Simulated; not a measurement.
# Calculated records

```
! title: Lattice dynamics of (SrO)1(LiCl)3 [001] superlattice, started as rocksalt type
! method: DFT PBEsol, scalar-relativistic, plane waves, PAW
! program: unnamed code
! settings of one run: cutoff 420 eV, 8×8×2 k-mesh, fixed occupations
! cost: 1 run, 2.6 min in all on 8 threads of Arm Neoverse V1, shared host (the runs of this entry)
! notes: The structure was built from a prototype and need not be the compound’s stable phase. The starting cell was built on a prototype and not taken from a measurement, so the phase need not exist. With the macroscopic field of the longitudinal modes the top of the zone-centre spectrum lies at 456 cm⁻¹, against 312 cm⁻¹ without it. These are harmonic frequencies at zero temperature: anharmonic shifts, linewidths and thermal expansion are left out.
! space group (within 0.01 Å): P4/mmm
! volume per atom: 16.8 Å³
! gap on the k-mesh: 4.17 eV
! highest optical mode at the zone centre (no LO-TO term): 312 cm⁻¹
! top of the zone-centre spectrum with the field: 456 cm⁻¹
! lowest optical zone-centre mode: -184 cm⁻¹
! mean high-frequency dielectric constant: 3.26
! largest Born charge (third of the trace): 2.35 e
! imaginary modes at Γ (the only wavevector solved): yes
CELL_PARAMETERS angstrom
2.50540 2.50540 0.00000
-2.50540 2.50540 0.00000
0.00000 0.00000 10.71630
ATOMIC_POSITIONS crystal
Cl 0.00000 0.00000 0.26106
Cl 0.50000 0.50000 0.50000
Cl 0.00000 0.00000 0.73894
Li 0.50000 0.50000 0.21930
Li 0.00000 0.00000 0.50000
Li 0.50000 0.50000 0.78070
O 0.50000 0.50000 0.00000
Sr 0.00000 0.00000 0.00000
```

[Logs are printed without paths, hosts, clocks, repeated set-up lines and the standing remarks that a program may print on its own settings, such as how far it seeks lower states.]

[Hosts, paths, dates, database ids (printed as entryN), source tags and the programs' standing remarks are cut or masked in the printed files.]
